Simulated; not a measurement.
# GeS2 monolayer (2H): modes against biaxial strain in the plane of the sheet, part 3 of 3

Aim: how do the optical modes of GeS2 monolayer (2H) shift and split under this strain?

DFT PBE, scalar-relativistic, plane waves, PAW; PAW set soft_1.

So far, highest optical mode at the zone centre (no LO-TO term) (cm⁻¹): step 4 (modes at rest) 361; step 6 (strain 5 %) 339.

## Step 7: Relaxation of a member: biaxial strain of -3 % in the plane of the sheet

The cell takes a biaxial strain of -3 % in the plane of the sheet. The cell is held, and the atoms relax in it.

Input file input.yaml:

```yaml
crystal:
  lattice:
    - [3.2825398364, 0.0, 0.0]
    - [-1.6412699182, 2.8427628873, 0.0]
    - [0.0, 0.0, 30.0]
  atoms:
    - { symbol: Ge, position: [0.3333333333, 0.6666666667, 0.3333333333] }
    - { symbol: S, position: [0.6666666667, 0.3333333333, 0.3846868355] }
    - { symbol: S, position: [0.6666666667, 0.3333333333, 0.2819798312] }
  periodic: [true, true, false]
kpoints:
  mp_grid: { grid: [15, 15, 1] }
hamiltonian:
  xc: pbe
  pseudopotentials: { kind: paw, paw: { folder: soft_1 } }
scf:
  occupations: { method: methfessel_paxton, width: 0.2 }
output:
  forces: true
  stress: true
  eigenvalues: true
relax:
  adjacent_minimum: "off"
  f_tol: 0.001
  max_steps: 60
```

Launch:

```sh
> dft run input.yaml --threads 4 --pin off --max-ram 16384MiB --backend cpu --events-out ev --progress --plain --runs-dir out
```

Numbers of over 12 decimals in the logs are rounded to 6 here.

Output:

```text
[...]
Crystal: 3 atoms, lattice volume = 279.944 Å³
Basis set: ecut = 420 eV, 5573 PW (Γ), exchange–correlation on 48×48×432 points (8 copies of the dense FFT grid, shifted against one another)
Bands: 17, of which v1, the nominal top of the filled ones, is band 13 counted from 1 (12 counted from 0)
Symmetry: 12 space group operations
[...]
--- Relaxed structure (4 steps of the walk, 4 accepted, 0 SCFs on fresh bases) ---
  F+E_penalty+E_count = -6098.55557846 eV   max|allowed force component| = 1.815e-4 eV/Å
  cell:  # Å, volume = 279.9445 Å³
    - [3.282540, 0.0, 0.0]
    - [-1.641270, 2.842763, 0.0]
    - [0.0, 0.0, 30.0]
  atoms:
    - { symbol: Ge, position: [0.333333, 0.666667, 0.333333] }
    - { symbol: S, position: [0.666667, 0.333333, 0.384848] }
    - { symbol: S, position: [0.666667, 0.333333, 0.281818] }
[key lines of the parts left out:]
SCF converged after 3 iterations
Free energy (F): -6098.555578 eV
Fermi energy:    -5.754957 eV
P = ½ c Tr σ = 4.0803 N/m
```

Elapsed: 14 s, on 4 threads of Arm Neoverse V1, shared host; peak memory 0.58 GiB; 52 s of CPU time.

Hardly anything moved in the relaxation; the energy changed by under 0.2 meV an atom.

Numbers from this step:

| Item | Value |
| --- | --- |
| area per atom | 3.11 Å² |

The largest force component left is 0.18 meV/Å.

## Step 8: Zone-centre modes of the member: biaxial strain of -3 % in the plane of the sheet

The zone-centre modes follow for biaxial strain of -3 % in the plane of the sheet.

input.yaml, the sections that differ from step 7:

```yaml
crystal:
  lattice:
    - [3.2825398364, 0.0, 0.0]
    - [-1.6412699182, 2.8427628873, 0.0]
    - [0.0, 0.0, 30.0]
  atoms:
    - { symbol: Ge, position: [0.3333333333, 0.6666666667, 0.3333333333] }
    - { symbol: S, position: [0.6666666667, 0.3333333333, 0.384848177] }
    - { symbol: S, position: [0.6666666667, 0.3333333333, 0.2818184897] }
  periodic: [true, true, false]
output:
  eigenvalues: true
phonons:
  method: dfpt
# kpoints, hamiltonian, scf: as in step 7
# relax: removed
```

Output:

```text
[...]
Crystal: 3 atoms, lattice volume = 279.944 Å³
Basis set: ecut = 420 eV, 5573 PW (Γ), exchange–correlation on 48×48×432 points (8 copies of the dense FFT grid, shifted against one another)
Bands: 17, of which v1, the nominal top of the filled ones, is band 13 counted from 1 (12 counted from 0)
Symmetry: 12 space group operations
k-points: 64 of 225 (irreducible under 2 space group operations, time reversal used)
[...]
k-point 2: bands = [... 9 lower, -8.2082, -7.0390, -6.6816, -5.7501, -3.7764, -1.7947, -0.7286, -0.2308]
  k-point 63: bands = [... 9 lower, -10.3501, -10.0655, -7.9061, -6.7118, -4.7876, -2.5817, -0.0991, 0.1237]
  ° read free of the cell's end (the report's vacuum.weakly_bound_levels)
[...]
ASR residual: 3.089e-5 → 0.000e0 eV/Å²; symmetrization residual: 2.101e-5 eV/Å²
  ASR residual per site (eV/Å²): 3.09e-5 1.73e-5 1.73e-5
  Γ frequencies (cm⁻¹): -166.12 -166.12 0.00 0.00 0.00 193.50 193.50 331.82 345.35
[...]
[key lines of the parts left out:]
SCF converged after 11 iterations
Free energy (F): -6098.555578 eV
Fermi energy:    -5.754957 eV
```

It took 46 s on 4 threads; peak memory 1.4 GiB; 3 min of CPU time.

This step gave:

```yaml
sum_rule_residual_before_enforcement: 3.09e-5 eV/Å²
highest_optical_mode_at_the_zone_centre_no_lo_to_term: 345.4 cm⁻¹
lowest_optical_zone_centre_mode: -166.1 cm⁻¹
```

Patterns of degenerate modes are one choice out of their space. Modes at Γ, with each element's share of the kinetic energy (negative means imaginary):

```csv
mode,frequency (cm⁻¹),symmetry,Ge %,S %
1,-166.1,E'',0,100
2,-166.1,E'',0,100
3,0.0,acoustic,53,47
4,0.0,acoustic,53,47
5,0.0,acoustic,53,47
6,193.5,E',47,53
7,193.5,E',47,53
8,331.8,A2'',47,53
9,345.4,A1',0,100
```

The lowest optical mode is imaginary, 166.1i cm⁻¹, so the energy falls along it, and the highest lies at 345.4 cm⁻¹.

For the highest optical mode at the zone centre (no LO-TO term), step 4 gave 361 cm⁻¹; this run, with strain -3 %, gives 345 cm⁻¹ (-4 %).

## Step 9: All members side by side

The members are set side by side, also those not shown above.

Energies are extrapolated to zero smearing, and E0 is that at rest; imaginary frequencies occur in the series; the cell is clamped and the atoms are relaxed; all runs use 15×15×1 k points and Methfessel-Paxton smearing of 0.2 eV. State of the crystal along the series:

```csv
strain (%),E - E0 (meV/atom)
-3,24.13
-2,10.62
-1,2.664
0,0
1,2.356
2,9.525
3,21.38
4,37.39
5,56.78
```

Optical modes are counted from below at rest and tracked from member to member by their patterns, and modes that stay within 0.3 cm⁻¹ of each other stand once; labels, where given, are those at rest; imaginary frequencies occur in the series; the cell is clamped and the atoms are relaxed; all runs use 15×15×1 k points and Methfessel-Paxton smearing of 0.2 eV. Optical modes along the series:

```csv
strain (%),optical mode 1 E'' (cm⁻¹),optical mode 2 E' (cm⁻¹),optical mode 3 A2'' (cm⁻¹),optical mode 4 A1' (cm⁻¹)
-3,-166.1,193.5,331.8,345.4
-2,-176.8,188.4,335.1,351.8
-1,-186.1,182.8,335.9,356.4
0,-194.4,176.6,334.4,360.7
1,-202.2,169.7,330.4,365.8
2,-209.6,161.9,324.1,367.9
3,-215.8,154.6,318.2,356.9
4,-219.7,148.7,315.5,344.6
5,-222.1,143.8,314,339
```

Value and slope at zero strain of a cubic (a lower polynomial where under five rows exist) through the rows within 2 % of rest. Slopes at rest:

```csv
mode,frequency (cm⁻¹),shift per percent of strain (cm⁻¹)
optical mode 2 E',176.6,-6.54
optical mode 3 A2'',334.4,-2.75
optical mode 4 A1',361.1,4.95
```

## Step 10: What came out

| Property | Result |
| --- | --- |
| members | 9 |
| highest optical mode at the zone centre (no LO-TO term), at rest | 360.7 cm⁻¹ |
| optical mode 2 E', shift per percent | -6.54 cm⁻¹ |
| optical mode 3 A2'', shift per percent | -2.75 cm⁻¹ |
| optical mode 4 A1', shift per percent | 4.95 cm⁻¹ |

Within 2 % of rest optical mode 3 A2'' and optical mode 4 A1' bend away from a straight line, so a single slope holds only near rest. The fastest shift in the table of slopes is -6.5 cm⁻¹ for each percent (optical mode 2 E'). A mode is imaginary at strain (%) -3, -2, -1, 0, 1, 2, 3, 4 and 5, where this structure is not a minimum. These are harmonic frequencies at zero temperature: anharmonic shifts, linewidths and thermal expansion are left out. With no gap, or one that is small against the smearing, the frequencies hang on the k mesh and the smearing, most of all near Kohn anomalies. A semilocal functional can close a gap that the real compound would have, so the metallic treatment may be an artefact of the level. The starting cell was built on a prototype and not taken from a measurement. Only the zone centre was solved, so an instability at another wavevector cannot show here.

[Logs are printed without paths, hosts, clocks, repeated set-up lines and the standing remarks that a program may print on its own settings, such as how far it seeks lower states.]

[Hosts, paths, dates, database ids (printed as entryN), source tags and the programs' standing remarks are cut or masked in the printed files.]
